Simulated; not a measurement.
## S on Mo(100): change of the work function

How does S on the hollow site change the work function of Mo(100) as the layer fills?

Method: plane-wave DFT, PBE, built-in PAW.

Report form: the programs' logs are mostly left out.

## 1. The structure

The cell holds 4 atoms: 4 Mo. Its edges and angles: a = 3.150 Å, b = 3.150 Å, c = 22.725 Å, α = 90.0°, β = 90.0°, γ = 90.0°. Vacuum lies along c.

## 2. The clean slab

The bare slab comes first, as the zero from which every change is counted. The two lowest layers are held at bulk places and the upper ones relax. The dipole correction removes the false field that a one-sided slab makes across the periodic vacuum, so each face gets a flat vacuum level of its own.

Contents of input.yaml:

```yaml
crystal:
  lattice:
    - [3.15, 0.0, 0.0]
    - [0.0, 3.15, 0.0]
    - [0.0, 0.0, 22.725]
  atoms:
    - { symbol: Mo, position: [0.5, 0.5, 0.396039604] }
    - { symbol: Mo, position: [0.0, 0.0, 0.4653465347] }
    - { symbol: Mo, position: [0.5, 0.5, 0.5346534653] }
    - { symbol: Mo, position: [0.0, 0.0, 0.603960396] }
kpoints:
  mp_grid: { grid: [12, 12, 1] }
hamiltonian:
  xc: pbe
scf:
  occupations: { method: fermi_dirac, width: 0.1 }
  convergence: { dr2_threshold: 1.0e-08 }
efield:
  axis: 3
  dipole_correction: true
  ramp_position: 0.97
  ramp_width: 0.06
relax:
  f_tol: 0.02
  max_steps: 60
  constraints: [{ sites: [0, 1] }]
output:
  write_potential: true
  write_density: true
  volumetric_format: npy
```

Started as:

```
> dft run input.yaml --threads 4 --pin off --max-ram 16384MiB --backend cpu --events-out ev --progress --plain --runs-dir out
```

It took 19 s on 4 threads of Arm Neoverse V1, shared host; peak memory 0.56 GiB; 72 s of CPU time.

Step by step:

| step | energy less that of the first step (eV) | largest force component (eV/Å) |
| --- | --- | --- |
| 1 | 0.0000 | 1.5631 |
| 2 | -0.0998 | 1.2124 |
| 3 | -0.1634 | 0.0307 |
| 4 | -0.1635 | 0.0155 |

The run keeps the 8 symmetry operations that it works with, so distortions that break them were not tested.

The atoms that moved most (Å):

| atom | dx | dy | dz | length |
| --- | --- | --- | --- | --- |
| Mo4 | 0.000 | 0.000 | -0.126 | 0.126 |
| Mo3 | 0.000 | 0.000 | 0.067 | 0.067 |

Final coordinates:

```xyz
4
Lattice="3.1500 0.0000 0.0000 0.0000 3.1500 0.0000 0.0000 0.0000 22.7250" Properties=species:S:1:pos:R:3
Mo    1.5750    1.5750    9.0000
Mo    0.0000    0.0000   10.5750
Mo    1.5750    1.5750   12.2170
Mo    0.0000    0.0000   13.5988
```

This step gave:

```yaml
energy_at_zero_smearing: -19819.9138 eV
work_function_upper_face: 3.830 eV
work_function_lower_face: 3.861 eV
dipole_along_the_normal: 0.001665 e·Å
step_between_the_vacuum_levels: -0.03036 eV
```

Running mean over 1.575 Å of the planar mean; the ramp of the sawtooth is left out. Table of electron's electrostatic potential energy less the Fermi level by z:

| z (Å) | electron's electrostatic potential energy less the Fermi level (eV) |
| --- | --- |
| 3.0 | 3.86 |
| 3.5 | 3.86 |
| 4.0 | 3.86 |
| 4.5 | 3.86 |
| 5.0 | 3.85 |
| 5.5 | 3.83 |
| 6.0 | 3.78 |
| 6.5 | 3.62 |
| 7.0 | 3.14 |
| 7.5 | 1.63 |
| 8.0 | -2.54 |
| 8.5 | -8.12 |
| 9.0 | -11.4 |
| 9.5 | -12.1 |
| 10.0 | -12.3 |
| 10.5 | -12.3 |
| 11.0 | -12.1 |
| 11.5 | -12.0 |
| 12.0 | -12.7 |
| 12.5 | -14.0 |
| 13.0 | -14.4 |
| 13.5 | -12.9 |
| 14.0 | -9.24 |
| 14.5 | -3.63 |
| 15.0 | 1.07 |
| 15.5 | 2.98 |
| 16.0 | 3.54 |
| 16.5 | 3.73 |
| 17.0 | 3.80 |
| 17.5 | 3.82 |
| 18.0 | 3.83 |
| 18.5 | 3.83 |
| 19.0 | 3.83 |
| 19.5 | 3.83 |

The relaxation took 4 steps and lowered the energy by 0.16 eV; the largest force on the free atoms ends at 0.015 eV/Å.

The work function of the upper face is 3.83 eV.

## 3. The covered slab, k-mesh 4×4×1, coverage 0.111 ML

System of this step: Mo36S (S/Mo(100)). The cell holds 37 atoms: 36 Mo and 1 S. Cell: a = 9.450 Å, b = 9.450 Å, c = 24.067 Å, α = 90.0°, β = 90.0°, γ = 90.0°. Vacuum lies along c.

The clean slab as it ended is repeated in the plane and the adsorbate is set on one face; the cell's size fixes the coverage, and the k-mesh shrinks with it to keep the sampling density about even. Adsorbate and upper layers relax, since the dipole depends on the height.

Contents of input.yaml:

```yaml
crystal:
  lattice:
    - [9.45, 0.0, 0.0]
    - [0.0, 9.45, 0.0]
    - [0.0, 0.0, 24.0669552392]
  atoms:
    - { symbol: Mo, position: [0.1666666667, 0.1666666667, 0.3739567349] }
    - { symbol: Mo, position: [0.0, 0.0, 0.4393991635] }
    - { symbol: Mo, position: [0.1666666667, 0.1666666667, 0.507624322] }
    - { symbol: Mo, position: [0.0, 0.0, 0.5650418236] }
    - { symbol: Mo, position: [0.1666666667, 0.5, 0.3739567349] }
    - { symbol: Mo, position: [0.0, 0.3333333333, 0.4393991635] }
    - { symbol: Mo, position: [0.1666666667, 0.5, 0.507624322] }
    - { symbol: Mo, position: [0.0, 0.3333333333, 0.5650418236] }
[... 25 atom lines left out ...]
    - { symbol: Mo, position: [0.6666666667, 0.6666666667, 0.4393991635] }
    - { symbol: Mo, position: [0.8333333333, 0.8333333333, 0.507624322] }
    - { symbol: Mo, position: [0.6666666667, 0.6666666667, 0.5650418236] }
    - { symbol: S, position: [0.1666666667, 0.1666666667, 0.6260432651] }
kpoints:
  mp_grid: { grid: [4, 4, 1] }
hamiltonian:
  xc: pbe
scf:
  occupations: { method: fermi_dirac, width: 0.1 }
  convergence: { dr2_threshold: 1.0e-08 }
efield:
  axis: 3
  dipole_correction: true
  ramp_position: 0.97
  ramp_width: 0.06
relax:
  f_tol: 0.02
  max_steps: 60
  constraints:
    - { sites: [0, 1, 4, 5, 8, 9, 12, 13, 16, 17, 20, 21, 24, 25, 28, 29, 32, 33] }
output:
  write_potential: true
  write_density: true
  volumetric_format: npy
```

Wall time 19 min (4 threads); peak memory 11 GiB.

Step by step:

| step | energy less that of the first step (eV) | largest force component (eV/Å) |
| --- | --- | --- |
| 1 | 0.0000 | 1.6021 |
| 2 | -0.3506 | 0.2917 |
| 3 | -0.3642 | 0.1738 |
| 4 | -0.3760 | 0.0472 |
| 5 | -0.3769 | 0.0469 |
| 6 | -0.3781 | 0.0493 |
| 7 | -0.3788 | 0.0251 |
| 8 | -0.3789 | 0.0050 |

Forces are held to the 8 operations that the run works with; a distortion that breaks them can't arise in this run.

The atoms that moved most (Å):

| atom | dx | dy | dz | length |
| --- | --- | --- | --- | --- |
| S37 | 0.000 | 0.000 | -0.175 | 0.175 |
| Mo20 | -0.054 | -0.054 | 0.037 | 0.085 |
| Mo8 | 0.054 | -0.054 | 0.037 | 0.085 |
| Mo16 | -0.054 | 0.054 | 0.037 | 0.085 |
| Mo4 | 0.054 | 0.054 | 0.037 | 0.085 |
| Mo3 | 0.000 | 0.000 | -0.071 | 0.071 |
| Mo28 | 0.000 | -0.048 | -0.009 | 0.049 |
| Mo12 | -0.048 | 0.000 | -0.009 | 0.049 |

Final coordinates:

```xyz
37
Lattice="9.4500 0.0000 0.0000 0.0000 9.4500 0.0000 0.0000 0.0000 24.0670" Properties=species:S:1:pos:R:3
Mo    1.5750    1.5750    9.0000
Mo    0.0000    0.0000   10.5750
Mo    1.5750    1.5750   12.1461
Mo    0.0541    0.0541   13.6355
Mo    1.5750    4.7250    9.0000
Mo    0.0000    3.1500   10.5750
Mo    1.5750    4.7407   12.2144
Mo    0.0541    3.0959   13.6355
Mo    1.5750    7.8750    9.0000
Mo    0.0000    6.3000   10.5750
Mo    1.5750    7.8593   12.2144
Mo   -0.0484    6.3000   13.5896
Mo    4.7250    1.5750    9.0000
Mo    3.1500    0.0000   10.5750
Mo    4.7407    1.5750   12.2144
Mo    3.0959    0.0541   13.6355
Mo    4.7250    4.7250    9.0000
Mo    3.1500    3.1500   10.5750
Mo    4.7297    4.7297   12.2060
Mo    3.0959    3.0959   13.6355
Mo    4.7250    7.8750    9.0000
Mo    3.1500    6.3000   10.5750
Mo    4.7297    7.8703   12.2060
Mo    3.1984    6.3000   13.5896
Mo    7.8750    1.5750    9.0000
Mo    6.3000    0.0000   10.5750
Mo    7.8593    1.5750   12.2144
Mo    6.3000   -0.0484   13.5896
Mo    7.8750    4.7250    9.0000
Mo    6.3000    3.1500   10.5750
Mo    7.8703    4.7297   12.2060
Mo    6.3000    3.1984   13.5896
Mo    7.8750    7.8750    9.0000
Mo    6.3000    6.3000   10.5750
Mo    7.8703    7.8703   12.2060
Mo    6.3000    6.3000   13.5826
S     1.5750    1.5750   14.8917
```

Numbers from this step:

```yaml
energy_at_zero_smearing: -179285.1627 eV
work_function_upper_face: 3.937 eV
work_function_lower_face: 3.858 eV
dipole_along_the_normal: -0.03873 e·Å
step_between_the_vacuum_levels: 0.07847 eV
```

Running mean over 1.575 Å of the planar mean; the ramp of the sawtooth is left out. Electron's electrostatic potential energy less the Fermi level against z:

| z (Å) | electron's electrostatic potential energy less the Fermi level (eV) |
| --- | --- |
| 3 | 3.86 |
| 4 | 3.86 |
| 5 | 3.85 |
| 6 | 3.77 |
| 7 | 3.14 |
| 8 | -2.54 |
| 9 | -11.4 |
| 10 | -12.3 |
| 11 | -12.2 |
| 12 | -12.7 |
| 13 | -14.2 |
| 14 | -9.75 |
| 15 | 0.206 |
| 16 | 3.34 |
| 17 | 3.89 |
| 18 | 3.93 |
| 19 | 3.94 |
| 20 | 3.94 |
| 21 | 3.94 |

The relaxation took 8 steps and lowered the energy by 0.38 eV; the largest force on the free atoms ends at 0.0050 eV/Å.

The covered face has 3.94 eV, +0.11 eV against the clean one; the bare back face has moved by -0.00 eV, a measure of how thin the slab is.

## 4. Adsorbate added, k-mesh 6×6×1, coverage 0.25 ML

System of this step: Mo16S (S/Mo(100)). The cell holds 17 atoms: 16 Mo and 1 S. Cell: a = 6.300 Å, b = 6.300 Å, c = 24.067 Å, α = 90.0°, β = 90.0°, γ = 90.0°. Vacuum lies along c.

Another coverage, to see how the dipoles act on each other as their distance changes.

Contents of input.yaml:

```yaml
crystal:
  lattice:
    - [6.3, 0.0, 0.0]
    - [0.0, 6.3, 0.0]
    - [0.0, 0.0, 24.0669552392]
  atoms:
    - { symbol: Mo, position: [0.25, 0.25, 0.3739567349] }
    - { symbol: Mo, position: [0.0, 0.0, 0.4393991635] }
    - { symbol: Mo, position: [0.25, 0.25, 0.507624322] }
    - { symbol: Mo, position: [0.0, 0.0, 0.5650418236] }
    - { symbol: Mo, position: [0.25, 0.75, 0.3739567349] }
    - { symbol: Mo, position: [0.0, 0.5, 0.4393991635] }
    - { symbol: Mo, position: [0.25, 0.75, 0.507624322] }
    - { symbol: Mo, position: [0.0, 0.5, 0.5650418236] }
    - { symbol: Mo, position: [0.75, 0.25, 0.3739567349] }
    - { symbol: Mo, position: [0.5, 0.0, 0.4393991635] }
    - { symbol: Mo, position: [0.75, 0.25, 0.507624322] }
    - { symbol: Mo, position: [0.5, 0.0, 0.5650418236] }
    - { symbol: Mo, position: [0.75, 0.75, 0.3739567349] }
    - { symbol: Mo, position: [0.5, 0.5, 0.4393991635] }
    - { symbol: Mo, position: [0.75, 0.75, 0.507624322] }
    - { symbol: Mo, position: [0.5, 0.5, 0.5650418236] }
    - { symbol: S, position: [0.25, 0.25, 0.6260432651] }
kpoints:
  mp_grid: { grid: [6, 6, 1] }
hamiltonian:
  xc: pbe
scf:
  occupations: { method: fermi_dirac, width: 0.1 }
  convergence: { dr2_threshold: 1.0e-08 }
efield:
  axis: 3
  dipole_correction: true
  ramp_position: 0.97
  ramp_width: 0.06
relax:
  f_tol: 0.02
  max_steps: 60
  constraints: [{ sites: [0, 1, 4, 5, 8, 9, 12, 13] }]
output:
  dos: { projected: true, e_range: [-8, 4] }
  write_potential: true
  write_density: true
  volumetric_format: npy
  elf: true
```

Wall time 4.6 min (4 threads); peak memory 3.3 GiB; 18 min of CPU time.

Step by step:

| step | energy less that of the first step (eV) | largest force component (eV/Å) |
| --- | --- | --- |
| 1 | 0.0000 | 1.8494 |
| 2 | -0.3437 | 0.7139 |
| 3 | -0.3960 | 0.4048 |
| 4 | -0.4159 | 0.1556 |
| 5 | -0.4173 | 0.0437 |
| 6 | -0.4174 | 0.0325 |
| 7 | -0.4176 | 0.0019 |

Forces are held to the 8 operations that the run works with; a distortion that breaks them can't arise in this run.

The atoms that moved most (Å):

| atom | dx | dy | dz | length |
| --- | --- | --- | --- | --- |
| S17 | 0.000 | 0.000 | -0.351 | 0.351 |
| Mo15 | 0.000 | 0.000 | -0.056 | 0.056 |
| Mo3 | 0.000 | 0.000 | -0.047 | 0.047 |
| Mo16 | 0.021 | 0.021 | 0.035 | 0.046 |
| Mo12 | 0.021 | -0.021 | 0.035 | 0.046 |
| Mo8 | -0.021 | 0.021 | 0.035 | 0.046 |
| Mo4 | -0.021 | -0.021 | 0.035 | 0.046 |
| Mo11 | 0.000 | 0.000 | -0.016 | 0.016 |

Final coordinates:

```
Mo S
1.0
     6.30000    0.00000    0.00000
     0.00000    6.30000    0.00000
     0.00000    0.00000   24.06696
Mo S
16 1
Direct
  0.25000 0.25000 0.37396
  0.00000 0.00000 0.43940
  0.25000 0.25000 0.50569
  0.99669 0.99669 0.56651
  0.25000 0.75000 0.37396
  0.00000 0.50000 0.43940
  0.25000 0.75000 0.50695
  0.99669 0.50331 0.56651
  0.75000 0.25000 0.37396
  0.50000 0.00000 0.43940
  0.75000 0.25000 0.50695
  0.50331 0.99669 0.56651
  0.75000 0.75000 0.37396
  0.50000 0.50000 0.43940
  0.75000 0.75000 0.50532
  0.50331 0.50331 0.56651
  0.25000 0.25000 0.61145
```

This step gave:

* energy at zero smearing: -80185.6663 eV
* work function, upper face: 3.990 eV
* dipole along the normal: -0.02898 e·Å
* step between the vacuum levels: 0.1321 eV

The density of states has structure finer than the step of the table below, so its rows give means over 0.5 eV, whole bins alone (the curve runs from -8 to 1.59 eV). Peaks (eV: height): -3.07: 44.6, -2.80: 40.2, -0.69: 45.3, -0.57: 60.8, -0.30: 45.6, 1.26: 49.5, 1.41: 52.1.

The density of states by energy, zero at the Fermi level; means over each step:

| energy (eV) | density of states (states/eV a cell) |
| --- | --- |
| -6.5 | 0 |
| -6.0 | 2.00 |
| -5.5 | 10.0 |
| -5.0 | 3.73 |
| -4.5 | 9.24 |
| -4.0 | 16.6 |
| -3.5 | 14.1 |
| -3.0 | 30.1 |
| -2.5 | 22.3 |
| -2.0 | 20.4 |
| -1.5 | 16.8 |
| -1.0 | 15.5 |
| -0.5 | 32.0 |
| 0.0 | 13.7 |
| 0.5 | 15.7 |
| 1.0 | 20.6 |

Projected DOS per atom over height of the atomic layer and energy from the Fermi level. Layers: Mo4 Mo4 Mo4 Mo4 S from below.

Ten even steps from '_' (0.00 states/eV) to '@' (4.02 states/eV), each cell a mean:
```
**==--==__
::::::--__
--....::__
--..__..__
##::..++__
==....==__
--::::--__
--::::::__
::----::..
--====--__
::++++--..
::--::..__
..----..__
__::--..__
__....____
________##
______..@@
__________
__________
__________
__________
__________
```
Columns: height of the atomic layer (Å) from 9 to 14.7 (not evenly spaced); rows upwards: energy from the Fermi level (eV) from -7.96 to 1.54.

Valence density in the ca plane at fractional y = 0.250, with atoms of Mo and S within 0.2 Å of it. It is the smooth field of the valence electrons, not physical close to the nuclei.

Values in e/Å³, 9 rows by 16 columns, each cell a mean:
```
0.0 0.1 0.4 0.4 0.3 0.4 0.5 0.2 0.1 0.0 0.0 0.0 0.0 0.0 0.0 0.0
0.0 0.1 3.2 2.7 0.3 2.1 3.7 0.3 0.1 0.0 0.0 0.0 0.0 0.0 0.0 0.0
0.0 0.1 3.8 3.3 0.3 2.6 4.4 0.3 0.1 0.0 0.0 0.0 0.0 0.0 0.0 0.0
0.0 0.1 0.7 0.7 0.3 0.5 0.8 0.2 0.1 0.0 0.0 0.0 0.0 0.0 0.0 0.0
0.0 0.0 0.2 0.3 0.2 0.3 0.3 0.2 0.2 0.1 0.0 0.0 0.0 0.0 0.0 0.0
0.0 0.1 1.4 1.2 0.3 1.0 1.6 0.4 0.8 0.4 0.0 0.0 0.0 0.0 0.0 0.0
0.0 0.1 4.3 3.7 0.3 3.2 4.8 0.6 0.7 0.7 0.0 0.0 0.0 0.0 0.0 0.0
0.0 0.1 2.1 1.8 0.3 1.5 2.4 0.4 0.9 0.5 0.0 0.0 0.0 0.0 0.0 0.0
0.0 0.0 0.2 0.3 0.2 0.3 0.3 0.2 0.3 0.1 0.0 0.0 0.0 0.0 0.0 0.0
```
Columns run along c (16.0 Å, from fractional 0.26 to 0.92 of the cell), rows up along a (6.3 Å). Atoms in or near the plane, at fractional coordinates: Mo at (0.37, 0.25), Mo at (0.51, 0.25), Mo at (0.37, 0.75), Mo at (0.51, 0.75), S at (0.61, 0.25).

ELF in the ca plane at fractional y = 0.250, with atoms of Mo and S within 0.2 Å of it. It is the smooth field of the valence electrons, not physical close to the nuclei.

Values, 9 rows by 16 columns, each cell a mean:
```
0.07 0.17 0.25 0.31 0.40 0.31 0.26 0.38 0.27 0.12 0.02 0.00 0.00 0.00 0.00 0.00
0.03 0.09 0.58 0.51 0.33 0.46 0.58 0.30 0.31 0.10 0.01 0.00 0.00 0.00 0.00 0.00
0.03 0.09 0.59 0.53 0.30 0.48 0.59 0.27 0.31 0.10 0.02 0.00 0.00 0.00 0.00 0.00
0.06 0.15 0.30 0.32 0.41 0.31 0.29 0.38 0.28 0.10 0.02 0.00 0.00 0.00 0.00 0.00
0.09 0.22 0.26 0.35 0.38 0.37 0.31 0.32 0.41 0.35 0.07 0.00 0.00 0.00 0.00 0.00
0.04 0.11 0.41 0.38 0.40 0.36 0.40 0.39 0.75 0.77 0.26 0.01 0.00 0.00 0.00 0.00
0.02 0.07 0.58 0.53 0.29 0.49 0.56 0.43 0.31 0.81 0.40 0.02 0.00 0.00 0.00 0.00
0.04 0.09 0.51 0.44 0.38 0.41 0.49 0.40 0.71 0.81 0.31 0.01 0.00 0.00 0.00 0.00
0.08 0.21 0.25 0.33 0.39 0.35 0.29 0.32 0.50 0.46 0.10 0.00 0.00 0.00 0.00 0.00
```
Columns run along c (16.0 Å, from fractional 0.26 to 0.92 of the cell), rows up along a (6.3 Å). Atoms in or near the plane, at fractional coordinates: Mo at (0.37, 0.25), Mo at (0.51, 0.25), Mo at (0.37, 0.75), Mo at (0.51, 0.75), S at (0.61, 0.25).

Electrostatic potential energy in the ca plane at fractional y = 0.250, with atoms of Mo and S within 0.2 Å of it. With pseudopotentials it is smooth inside the atoms' cores, unlike the true potential.

Values in eV, 9 rows by 16 columns, each cell a mean:
```
  7   5  -4  -2   4  -1  -5   4   6   7   7   7   7   7   7   7
  6   1 -42 -36   3 -30 -48   1   7   7   7   7   7   7   7   7
  6   0 -49 -43   2 -36 -54   0   7   7   7   7   7   7   7   7
  6   4 -10  -7   4  -5 -12   3   6   7   7   7   7   7   7   7
  7   6   3   3   4   3   2   3   4   6   7   7   7   7   7   7
  6   3 -21 -17   3 -15 -24   0 -15  -2   7   7   7   7   7   7
  6   0 -53 -47   2 -42 -57  -8 -32 -16   6   7   7   7   7   7
  6   2 -31 -26   3 -22 -35  -2 -22  -6   7   7   7   7   7   7
  7   5   1   2   4   2   1   3   3   6   7   7   7   7   7   7
```
Columns run along c (16.0 Å, from fractional 0.26 to 0.92 of the cell; values clipped at the 3rd and 97th percentile), rows up along a (6.3 Å). Atoms in or near the plane, at fractional coordinates: Mo at (0.37, 0.25), Mo at (0.51, 0.25), Mo at (0.37, 0.75), Mo at (0.51, 0.75), S at (0.61, 0.25).

The relaxation took 7 steps and lowered the energy by 0.42 eV; the largest force on the free atoms ends at 0.0019 eV/Å.

By hand: a sheet of dipoles makes a step −p/(ε₀A) in the electron's potential. With e/ε₀ = 180.95 V·Å, p = -0.02898 e·Å and A = 39.69 Å², that is −180.95 × (-0.02898) / 39.69 = +0.132 eV, and the two vacuum levels of the run differ by +0.132 eV.

The covered face has 3.99 eV, +0.16 eV against the clean one; the bare back face has moved by -0.00 eV, a measure of how thin the slab is.

## 5. The covered slab, k-mesh 6×6×1, coverage 0.5 ML

System of this step: Mo8S (S/Mo(100)). The cell holds 18 atoms: 16 Mo and 2 S. Cell: a = 6.300 Å, b = 6.300 Å, c = 24.067 Å, α = 90.0°, β = 90.0°, γ = 90.0°. Vacuum lies along c.

input.yaml, as its differences from that of step 4:

```diff
@@ -23,2 +23,3 @@
     - { symbol: S, position: [0.25, 0.25, 0.6260432651] }
+    - { symbol: S, position: [0.75, 0.75, 0.6260432651] }
 kpoints:
```

Elapsed: 3.6 min, on 4 threads; peak memory 3.3 GiB.

[end of part 1 of 2]

[Logs are printed without paths, hosts, clocks, repeated set-up lines and the standing remarks that a program may print on its own settings, such as how far it seeks lower states.]

[Hosts, paths, dates, database ids (printed as entryN), source tags and the programs' standing remarks are cut or masked in the printed files.]

[Maps of the electrostatic potential energy from the program leave out the sawtooth potential of an applied field or a dipole correction, so their vacuum need not be flat; planar profiles and work functions include it.]

[The density of states shown here was stored with 400 of the rows of the run's finer table, so its peaks can read low, often by over a quarter, or be missed, and its means over a window can be off by a tenth or more.]
